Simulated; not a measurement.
# In2S3 (alpha (ferroelectric) quintuple layer): the gap up the ladder of methods

What gap does each level of theory give for In2S3 (alpha (ferroelectric) quintuple layer), and in what time?

Program: an electronic-structure code. Level of theory: density functionals, hybrids and G0W0, plane waves, PAW. Results are calculated unless marked as measured.

## 1. The starting structure

The cell holds 5 atoms: 3 S and 2 In. Cell: a = 3.928 Å, b = 3.928 Å, c = 36.000 Å, α = 90.0°, β = 90.0°, γ = 120.0°. Vacuum lies along c.

The structure was relaxed with PBE. The runs that relaxed it are not among those shown. The Coulomb interaction is cut off across the vacuum.

The logs state that the PAW files were generated under PBE.

## 2. PBE on the 6×6×1 mesh

Levels along a band path and on the mesh show where this functional puts the band edges.

This step: DFT, PBE, plane waves, PAW; PAW set soft_1.

Input file input.yaml:

```yaml
crystal:
  lattice:
    - [3.9282506476, 0.0, 0.0]
    - [-1.9641253238, 3.4019648532, 0.0]
    - [0.0, 0.0, 36.0]
  atoms:
    - { symbol: S, position: [0.0, 0.0, 0.5887196064] }
    - { symbol: In, position: [0.3333333333, 0.6666666667, 0.556910263] }
    - { symbol: S, position: [0.3333333333, 0.6666666667, 0.4899524445] }
    - { symbol: In, position: [0.6666666667, 0.3333333333, 0.4447560755] }
    - { symbol: S, position: [0.0, 0.0, 0.4112803936] }
  periodic: [true, true, false]
kpoints:
  mp_grid: { grid: [6, 6, 1] }
  band_path:
    path:
      - [0, 0, 0]
      - [0.5, 0, 0]
      - [0.3333333333333, 0.3333333333333, 0]
      - [0, 0, 0]
    npoints: 10
hamiltonian:
  xc: pbe
  pseudopotentials: { kind: paw, paw: { folder: soft_1 } }
scf:
  occupations: { method: fermi_dirac, width: 0.02 }
  n_extra_bands: 5
output:
  eigenvalues: true
  forces: true
  stress: true
  write_density: true
  write_potential: true
  elf: true
  volumetric_format: npy
```

Started as:

```console
$ dft run input.yaml --threads 4 --pin off --max-ram 17510MiB --backend cpu --events-out ev --progress --plain --runs-dir out
```

Numbers of over 12 decimals in the logs are rounded to 6 here.

Output:

```text
scf.n_extra_bands = 5 over 22 filled bands (N_el = 44.0): the run solves 27 bands
Engine: dft, aarch64-unknown-linux-gnu
Pseudopotentials: kind: paw
Pseudopotential: S, paw, valence charge 6, recommended cutoff 420 eV (normal), soft_1/S.paw
Pseudopotential: In, paw, valence charge 13, recommended cutoff 420 eV (normal), soft_1/In.paw
Functional definition: PBE
  parameter kappa = 0.804
  parameter beta = 0.066725
  exchange = pbe_x(kappa = kappa, mu = beta*pi^2/3)
  correlation = pbe_c(beta = beta)
Crystal: 5 atoms, lattice volume = 481.096 Å³
Basis set: ecut = 420 eV, 9529 PW (Γ), exchange–correlation on 54×54×486 points (8 copies of the dense FFT grid, shifted against one another)
Bands: 27, of which v1, the nominal top of the filled ones, is band 22 counted from 1 (21 counted from 0)
Symmetry: 6 space group operations
Space group: P3m1 (ITA 156), of the structure as read, at distance tolerance 7.8e-5 Å
k-points: 7 of 36 (time reversal used)
Non-local potential: S, projectors of the file, l = 0: 2, l = 1: 2, l = 2: 1
Non-local potential: In, projectors of the file, l = 0: 2, l = 1: 2, l = 2: 2, l = 3: 1
PAW form: soft (Blöchl's): semilocal exchange-correlation on the pseudo side does not see the compensation charge
PAW one-centre angular grid: S, 110 points (default); XC on 64 Gauss nodes
PAW one-centre angular grid: In, 590 points (default); XC on 64 Gauss nodes
Initial density: superposition of atomic densities (neutral atoms: chi_scale 0, normalization atom)
Initial wavefunctions: pseudopotential atomic-orbital guess
Functional: x = pbe(κ = 0.804, μ = 0.219515), c = pbe(β = 0.066725)
SCF iter   1: F=—  HF=-13906.019818 eV  |F-HF|=—  |Δ(HF+E_count)|=         —  Δρ=2.13e-2  dr2=4.88e0  ethr=3.10e-3  ⟨swp⟩=17.0  Hψ=1647  notcnv=0
preconditioner: auto → Resta (q_TF=auto, 1.831 Å⁻¹)  ε∞=1.8  [insulator: Δε(μ)=2.303 eV  Ē_g=12.724 eV  σ=0.020 eV  W_gap=1.00  n_scr=20 (ndim 8)  ℏωp=11.2 eV  f_vac=0.715  D(μ)=0.00/eV (n_scr^D=0)  ε∞_Penn≈1.8  vacuum switching on, ρ_ref=1.2e-2 e/Å³]
SCF iter   2: F=—  HF=-13905.022918 eV  |F-HF|=—  |Δ(HF+E_count)|=   9.97e-1  Δρ=1.10e-2  dr2=4.50e0  ethr=3.10e-3  ⟨swp⟩=6.1  Hψ=592  notcnv=0  defer=7
preconditioner: auto → LDOS  [insulator: Δε(μ)=0.624 eV  Ē_g=12.774 eV  σ=0.020 eV  W_gap=0.51  n_scr=20 (ndim 8)  ℏωp=11.2 eV  f_vac=0.719  D(μ)=1.42/eV (n_scr^D=8)  ε∞_Penn≈1.8  β→1.0]
SCF iter   3: F=—  HF=-13904.752219 eV  |F-HF|=—  |Δ(HF+E_count)|=   2.71e-1  Δρ=5.10e-3  dr2=3.87e-1  ethr=3.10e-3  ⟨swp⟩=4.0  Hψ=330  notcnv=0  defer=6
SCF iter   4: F=—  HF=-13904.903975 eV  |F-HF|=—  |Δ(HF+E_count)|=   1.52e-1  Δρ=5.64e-3  dr2=1.10e0  ethr=8.80e-4  ⟨swp⟩=5.0  Hψ=513  notcnv=0  defer=7  recentre
SCF iter   5: F=—  HF=-13904.726379 eV  |F-HF|=—  |Δ(HF+E_count)|=   1.78e-1  Δρ=2.53e-3  dr2=1.26e-1  ethr=8.80e-4  ⟨swp⟩=5.1  Hψ=522  notcnv=0  defer=6
SCF iter   6: F=—  HF=-13904.713062 eV  |F-HF|=—  |Δ(HF+E_count)|=   1.33e-2  Δρ=7.83e-4  dr2=9.21e-3  ethr=2.87e-4  ⟨swp⟩=3.7  Hψ=390  notcnv=0  defer=7
SCF iter   7: F=—  HF=-13904.711772 eV  |F-HF|=—  |Δ(HF+E_count)|=   1.29e-3  Δρ=3.60e-4  dr2=1.45e-3  ethr=2.09e-5  ⟨swp⟩=4.0  Hψ=446  notcnv=0  defer=7
SCF iter   8: F=—  HF=-13904.711558 eV  |F-HF|=—  |Δ(HF+E_count)|=   2.14e-4  Δρ=1.53e-4  dr2=4.91e-4  ethr=3.29e-6  ⟨swp⟩=2.3  Hψ=345  notcnv=0  defer=7
SCF iter   9: F=—  HF=-13904.711504 eV  |F-HF|=—  |Δ(HF+E_count)|=   5.38e-5  Δρ=4.49e-5  dr2=8.61e-6  ethr=1.12e-6  ⟨swp⟩=2.9  Hψ=308  notcnv=0  defer=7
SCF iter  10: F=—  HF=-13904.711660 eV  |F-HF|=—  |Δ(HF+E_count)|=   1.56e-4  Δρ=2.22e-5  dr2=2.37e-6  ethr=1.96e-8  ⟨swp⟩=3.0  Hψ=442  notcnv=0  defer=7
SCF iter  11: F=—  HF=-13904.711662 eV  |F-HF|=—  |Δ(HF+E_count)|=   2.24e-6  Δρ=9.87e-6  dr2=3.30e-7  ethr=5.38e-9  ⟨swp⟩=2.9  Hψ=399  notcnv=0  defer=7
SCF iter  12: F=-13904.711663 eV  HF=-13904.711663 eV  |F-HF|=3.83e-8  |Δ(HF+E_count)|=   6.49e-7  Δρ=2.98e-6  dr2=6.90e-8  ethr=2.27e-10  ⟨swp⟩=28.4  Hψ=2455  notcnv=0
SCF 1 converged in 12 iterations: F = -13904.711663 eV  dr2 = 6.90e-8
[...]
NSCF: frozen V_eff on 31 k-points
WARN: The input density's exchange-correlation potential varies sharply where the density is thin. Do not read a vacuum level from v_tot or v_xc, or from such a field of the output density. On a cell that repeats whose density bears no net charge and no dipole along the vacuum's axis use v_es (v_loc + v_h of the components); under efield.dipole_correction with no amplitude use v_es + v_field, which holds any external [...]
SCF converged after 12 iterations
Free energy (F): -13904.711663 eV
Harris-Foulkes:  -13904.711663 eV  (|F-HF|=3.83e-8)
Internal energy: -13904.711663 eV  (E = F + TS)
E sigma→0 (E₀):  -13904.711663 eV
Fermi energy:    -5.735382 eV
--- Per-component energies (eV) ---
  E_band       = -667.586194
  E_kinetic    = 751.190254
  E_local      = -85551.223447  (includes V_loc(G=0)·N_el)
  E_nonlocal   = 759.466494
  E_hartree    = 42191.999458
  E_xc         = -548.922832
  E_vxc        = -422.263163  (∫ρ·V_xc dr)
  E_paw        = -10248.218298  (= ΣΔE_a)
  E_vpaw       = -588.792489  (= ΣTr[D̂ρ^β])
  E_aug_tail   = 0.000292  (compensation charges beyond the density's cutoff)
  E_ewald      = 38740.996417
  E_smearing   = -0.000000  (= −TS)
  E_closure    = -0.000000  (closes the sum)
  Σ components = -13904.711663   (vs F -13904.711663, Δ=0.00e0)
--- Forces (eV/Å), atoms counted from 1 ---
  atom   1  S     -0.00000000     0.00000000    -0.00023731
  atom   2  In     0.00000000    -0.00000000     0.00274624
  atom   3  S     -0.00000000     0.00000000    -0.00445236
  atom   4  In    -0.00000000     0.00000000    -0.00037022
  atom   5  S      0.00000000    -0.00000000     0.00229960
  max |Σ_I F_I| component: 1.41e-5 eV/Å
--- 2D stress c σ (N/m, compression-positive) ---
        0.030862      -0.000000       0.000000
       -0.000000       0.030862       0.000000
        0.000000       0.000000       0.000000
  P = ½ c Tr σ = 0.0309 N/m
--- Band table (eV; the first three rows and the last of 7) ---
  k-point 0: bands = [... 18 lower, -6.7154, -6.7154, -6.4112, -6.4112, -5.1723, -3.7083, -2.0896 (-2.0896°), -1.1151, ... 1 higher]
  k-point 1: bands = [... 18 lower, -7.2441, -7.1595, -6.7775, -6.3350, -4.3412, -3.0722, -2.0051 (-2.0051°), -1.2300, ... 1 higher]
  k-point 2: bands = [... 18 lower, -7.8749, -7.7440, -6.8056, -6.4053, -4.0614, -3.4855, -2.6832, -0.9165, ... 1 higher]
  k-point 6: bands = [... 18 lower, -8.3569, -8.2989, -7.6706, -6.4843, -3.4061, -3.2729, -1.8680, -0.9529, ... 1 higher]
  ° read free of the cell's end (the report's vacuum.weakly_bound_levels)
```

Wall time 7 s (4 threads of Arm Neoverse V2, shared host); peak memory 0.77 GiB; 27 s of CPU time.

Numbers from this step:

```
filled bands                    : 22
gap                             : 1.163 eV
valence top at                  : k = (0.000, 0.167, 0.000)
conduction bottom at            : Γ
least direct gap                : 1.239 eV
cell height                     : 36 Å
thickness between outer atoms   : 6.388 Å
ionisation potential (top face) : 5.627 eV
electron affinity (top face)    : 4.465 eV
```

Over mesh and path the gap is 1.163 eV, from k = (0.000, 0.167, 0.000) to k = Γ. The least direct gap found is 1.239 eV, at k = Γ. The program's warnings for this run: xc potential rough in thin density.

## 3. PBE+SOC on the 6×6×1 mesh

This run has two-component orbitals with spin-orbit coupling.

This step: DFT, PBE with spin-orbit coupling, plane waves, PAW; PAW set soft_1.

input.yaml, as its differences from that of step 2:

```diff
@@ -23,6 +23,9 @@
   xc: pbe
-  pseudopotentials: { kind: paw, paw: { folder: soft_1 } }
+  pseudopotentials: { kind: paw_fr, paw: { folder: soft_1 } }
 scf:
   occupations: { method: fermi_dirac, width: 0.02 }
-  n_extra_bands: 5
+  n_extra_bands: 10
+magnetization:
+  noncollinear: true
+  spin_orbit: true
 output:
```

Output:

```text
[...]
non-collinear run that drives no moment, with spin-orbit: no starting moment large enough to seed its density (crystal.atoms[].spin), no starting occupations that ask for one, no magnetisation constraint and no magnetic field, so the semilocal B_xc is pinned to zero
Crystal: 5 atoms, lattice volume = 481.096 Å³
Basis set: ecut = 420 eV, 9529 PW (Γ), exchange–correlation on 54×54×486 points (8 copies of the dense FFT grid, shifted against one another)
Bands: 54, of which v1, the nominal top of the filled ones, is band 44 counted from 1 (43 counted from 0)
Symmetry: 6 space group operations + 6 with time reversal
[...]
k-points: 7 of 36 (time reversal used)
Projection manifold: j_resolved (fully-relativistic pseudo-atomic orbitals)
[...]
atom   2  In     0.00000000    -0.00000000     0.00130670
  atom   3  S     -0.00000000     0.00000000    -0.00073044
  atom   4  In     0.00000000     0.00000000    -0.00245257
  atom   5  S      0.00000000    -0.00000000     0.00757920
  max |Σ_I F_I| component: 5.32e-5 eV/Å
--- 2D stress c σ (N/m, compression-positive) ---
       -0.011537      -0.000000       0.000000
       -0.000000      -0.011537       0.000000
        0.000000       0.000000       0.000000
  P = ½ c Tr σ = -0.0115 N/m
--- Band table (eV; the first three rows and the last of 7) ---
  k-point 0: bands = [... 40 lower, -6.4366, -6.4366, -6.3831, -6.3831, -5.1704, -5.1704, -3.7084, -3.7084, ... 6 higher]
  k-point 1: bands = [... 40 lower, -6.7882, -6.7619, -6.3336, -6.3320, -4.3401, -4.3374, -3.0901, -3.0558, ... 6 higher]
  k-point 2: bands = [... 40 lower, -6.8111, -6.7995, -6.4036, -6.4026, -4.0660, -4.0544, -3.4900, -3.4773, ... 6 higher]
  k-point 6: bands = [... 40 lower, -7.6706, -7.6679, -6.4883, -6.4789, -3.4279, -3.3861, -3.2782, -3.2586, ... 6 higher]
  ° read free of the cell's end (the report's vacuum.weakly_bound_levels)
[key lines of the parts left out:]
SCF converged after 10 iterations
Magnetization: |M| = 0.0000 μB,  M = (+0.0000, +0.0000, +0.0000) μB
Free energy (F): -13908.560569 eV
Fermi energy:    -5.733211 eV
```

Elapsed: 52 s, on 4 threads; peak memory 2.1 GiB; 3.4 min of CPU time.

This step gave:

```
filled bands                    : 44
gap                             : 1.162 eV
valence top at                  : k = (0.000, 0.167, 0.000)
conduction bottom at            : Γ
least direct gap                : 1.213 eV
cell height                     : 36 Å
thickness between outer atoms   : 6.388 Å
ionisation potential (top face) : 5.625 eV
electron affinity (top face)    : 4.463 eV
```

Over mesh and path the gap is 1.162 eV, from k = (0.000, 0.167, 0.000) to k = Γ. The least direct gap found is 1.213 eV, at k = Γ. PBE+SOC against PBE: 1.162 − 1.163 = −0.001 eV, with the same mesh, set of files (read in its fully relativistic form for the spin-orbit run) and cutoff, and both edges at the same k points.

## 4. HSE06 on the 3×3×1 mesh

HSE06 mixes in a quarter of exact exchange at short range.

This step: DFT, HSE06, plane waves, PAW; PAW set soft_1.

Input file input.yaml:

```yaml
crystal:
  lattice:
    - [3.9282506476, 0.0, 0.0]
    - [-1.9641253238, 3.4019648532, 0.0]
    - [0.0, 0.0, 36.0]
  atoms:
    - { symbol: S, position: [0.0, 0.0, 0.5887196064] }
    - { symbol: In, position: [0.3333333333, 0.6666666667, 0.556910263] }
    - { symbol: S, position: [0.3333333333, 0.6666666667, 0.4899524445] }
    - { symbol: In, position: [0.6666666667, 0.3333333333, 0.4447560755] }
    - { symbol: S, position: [0.0, 0.0, 0.4112803936] }
  periodic: [true, true, false]
kpoints:
  mp_grid: { grid: [3, 3, 1] }
  band_path:
    path:
      - [0.0, 0.0, 0.0]
      - [0.5, 0.0, 0.0]
      - [0.3333333333, 0.3333333333, 0.0]
      - [0.0, 0.1666666667, 0.0]
    npoints: 1
hamiltonian:
  xc: hse06
  pseudopotentials: { kind: paw, paw: { folder: soft_1 } }
scf:
  occupations: { method: fixed }
  n_extra_bands: 5
  convergence: { dr2_threshold: 1.0e-10 }
output:
  eigenvalues: true
```

Output:

```text
[...]
davidson cushion auto → on  (no smearing: the cushion is to keep the highest requested band from converging to the state above it; pin scf.eigensolver.cushion to override)
Crystal: 5 atoms, lattice volume = 481.096 Å³
Basis set: ecut = 420 eV, 9529 PW (Γ)
Bands: 27, of which v1, the nominal top of the filled ones, is band 22 counted from 1 (21 counted from 0)
Symmetry: 6 space group operations
[...]
k-points: 3 of 9 (time reversal used)
[...]
Internal energy: -13914.096098 eV  (E = F + TS)
E sigma→0 (E₀):  -13914.096098 eV
Fermi energy:    -6.990774 eV
[...]
--- Band table (eV) ---
  k-point 0: bands = [... 18 lower, -7.4090, -7.4090, -6.9908, -6.9908, -4.9143, -3.2870, -1.7360, -1.0552, ... 1 higher]
  k-point 1: bands = [... 18 lower, -8.6059, -8.4877, -7.4305, -7.0207, -3.7362, -3.1191, -2.3829, -0.4973, ... 1 higher]
  k-point 2: bands = [... 18 lower, -9.1502, -9.1297, -8.3034, -7.1056, -3.1127, -2.8541, -1.4556, -0.5708, ... 1 higher]
  the weakly bound empty levels are not read free of the cell's end (exact_exchange)
[key lines of the parts left out:]
Free energy (F): -13914.096098 eV
```

The job ended after 48 s (4 threads; peak memory 1.2 GiB).

This step gave:

* gap: 2.019 eV
* valence top at: k = (0.000, 0.167, 0.000)
* conduction bottom at: Γ
* least direct gap: 2.076 eV
* ionisation potential (top face): 6.131 eV
* electron affinity (top face): 4.112 eV
* exact-exchange fraction: 0.25

Over mesh and listed points the gap is 2.019 eV, from k = (0.000, 0.167, 0.000) to k = Γ. The least direct gap found is 2.076 eV, at k = Γ. On the 3×3×1 mesh alone the same run gives 2.076 eV, so that mesh misses an edge of HSE06: 2.076 − 2.019 = +0.057 eV. HSE06 against PBE: 2.019 − 1.163 = +0.856 eV. The runs also differ in mesh (6×6×1 and 3×3×1), so how much of this comes from the functional alone is not known. The program's warnings for this run: metallic iterate.

## 5. PBE0 on the 3×3×1 mesh

PBE0 mixes in a quarter of exact exchange at all distances.

This step: DFT, PBE0, plane waves, PAW; PAW set soft_1.

input.yaml, as its differences from that of step 4:

```diff
@@ -22,3 +22,3 @@
 hamiltonian:
-  xc: hse06
+  xc: pbe0
   pseudopotentials: { kind: paw, paw: { folder: soft_1 } }
@@ -27,4 +27,7 @@
   n_extra_bands: 5
-  convergence: { dr2_threshold: 1.0e-10 }
 output:
   eigenvalues: true
+  write_density: true
+  write_potential: true
+  elf: true
+  volumetric_format: npy
```

Output:

```text
[...]
Crystal: 5 atoms, lattice volume = 481.096 Å³
Basis set: ecut = 420 eV, 9529 PW (Γ)
Bands: 27, of which v1, the nominal top of the filled ones, is band 22 counted from 1 (21 counted from 0)
Symmetry: 6 space group operations
[...]
k-points: 3 of 9 (time reversal used)
[...]
Internal energy: -13913.279194 eV  (E = F + TS)
E sigma→0 (E₀):  -13913.279194 eV
Fermi energy:    -7.363571 eV
[...]
--- Band table (eV) ---
  k-point 0: bands = [... 18 lower, -7.7928, -7.7928, -7.3636, -7.3636, -4.5889, -2.9402, -1.3928, -0.8799, ... 1 higher]
  k-point 1: bands = [... 18 lower, -8.9913, -8.8785, -7.8081, -7.3963, -3.3948, -2.7696, -2.0378, -0.1504, ... 1 higher]
  k-point 2: bands = [... 18 lower, -9.5482, -9.5314, -8.6776, -7.4848, -2.7715, -2.5013, -1.0930, -0.2196, ... 1 higher]
  the weakly bound empty levels are not read free of the cell's end (exact_exchange)
[key lines of the parts left out:]
Free energy (F): -13913.279194 eV
```

Wall time 46 s (4 threads); peak memory 1.2 GiB; 2.8 min of CPU time.

Numbers from this step:

| Item | Value |
| --- | --- |
| gap | 2.708 eV |
| valence top at | k = (0.000, 0.167, 0.000) |
| conduction bottom at | Γ |
| least direct gap | 2.775 eV |
| ionisation potential (top face) | 6.483 eV |
| electron affinity (top face) | 3.775 eV |
| exact-exchange fraction | 0.25 |

Over mesh and listed points the gap is 2.708 eV, from k = (0.000, 0.167, 0.000) to k = Γ. The least direct gap found is 2.775 eV, at k = Γ. On the 3×3×1 mesh alone the same run gives 2.775 eV, so that mesh misses an edge of PBE0: 2.775 − 2.708 = +0.067 eV. PBE0 against HSE06: 2.708 − 2.019 = +0.689 eV, with the same mesh, files and cutoff, and both edges at the same k points. The program's warnings for this run: metallic iterate; xc potential rough in thin density.

## 6. G0W0@PBE, 6×6×1 mesh, 572 empty bands, screening to 65 eV, PAW set soft_1 files

G0W0 replaces the xc potential by a self-energy built once from the orbitals of the start. Levels are corrected in the window of bands that the input names, at points of the mesh.

This step: G0W0 on PBE, plane waves, PAW; PAW set soft_1.

Input file input.yaml:

```yaml
crystal:
  lattice:
    - [3.9282506476, 0.0, 0.0]
    - [-1.9641253238, 3.4019648532, 0.0]
    - [0.0, 0.0, 36.0]
  atoms:
    - { symbol: S, position: [0.0, 0.0, 0.5887196064] }
    - { symbol: In, position: [0.3333333333, 0.6666666667, 0.556910263] }
    - { symbol: S, position: [0.3333333333, 0.6666666667, 0.4899524445] }
    - { symbol: In, position: [0.6666666667, 0.3333333333, 0.4447560755] }
    - { symbol: S, position: [0.0, 0.0, 0.4112803936] }
  periodic: [true, true, false]
kpoints:
  mp_grid: { grid: [6, 6, 1] }
hamiltonian:
  xc: pbe
  pseudopotentials: { kind: paw, paw: { folder: soft_1 } }
scf:
  occupations: { method: fixed }
  convergence: { dr2_threshold: 1.0e-10 }
gw:
  n_empty_bands: 572
  ecut_chi: 65.0
  qp_bands: [v2, c2]
  qp_kpoints: band_edges
  screening: { model: contour_deformation }
```

Output:

```text
[...]
Crystal: 5 atoms, lattice volume = 481.096 Å³
Basis set: ecut = 420 eV, 9529 PW (Γ)
Bands: 27, of which v1, the nominal top of the filled ones, is band 22 counted from 1 (21 counted from 0)
Symmetry: 6 space group operations
[...]
k-points: 7 of 36 (time reversal used)
[...]
1    24     -3.0723   -10.4046    -3.5018   -14.6815  0.7584    -2.2780    -2.2971  root
[...]
6    21     -7.6707   -17.7191     2.2527   -14.8832  0.7162    -8.2711    -8.2539  root
     6    22     -6.4844   -17.7124     2.4108   -14.7096  0.7119    -7.0904    -7.0765  root
     6    23     -3.4062    -8.8247    -3.3722   -12.8574  0.7678    -2.7339    -2.7457  root
     6    24     -3.2730   -10.5102    -3.6856   -15.1074  0.7536    -2.3319    -2.3614  root
[key lines of the parts left out:]
SCF converged after 15 iterations
Free energy (F): -13904.711722 eV
Fermi energy:    -6.335184 eV
```

Wall time 8.3 min (4 threads); peak memory 7.2 GiB; 32 min of CPU time.

This step gave:

- bands summed: 594
- plane waves in the screening matrix: 605
- G0W0 gap over the corrected points: 2.325 eV
- k of the valence top: 0, 0.1667, 0
- k of the conduction bottom: 0, 0, 0
- starting gap on the mesh: 1.163 eV
- Z at the valence top: 0.7299
- Z at the conduction bottom: 0.7713
- least direct G0W0 gap over the corrected points: 2.395 eV

Over all 7 irreducible mesh points the G0W0 gap is 2.325 eV, from k = (0.000, 0.167, 0.000) to k = Γ. The PBE gap of this run on the mesh is 1.163 eV. The two states that bound the G0W0 gap lie that far apart at the start, so the correction of the gap is 2.325 − 1.163 = +1.162 eV.

(Part 1 of 2 ends here.)

[Paths, hosts, dates, memory and timing lines, banners, echoed tables and standing remarks are left out of the program output.]

[Logs are printed without paths, hosts, clocks, repeated set-up lines and the standing remarks that a program may print on its own settings, such as how far it seeks lower states.]

[Runs of the session that timed out or met a known fault of the program may be left out.]

[Cells called generated may have been cut or substituted from an entry of the Crystallography Open Database or the Materials Project.]

[Hosts, paths, dates, database ids (printed as entryN), source tags and the programs' standing remarks are cut or masked in the printed files.]
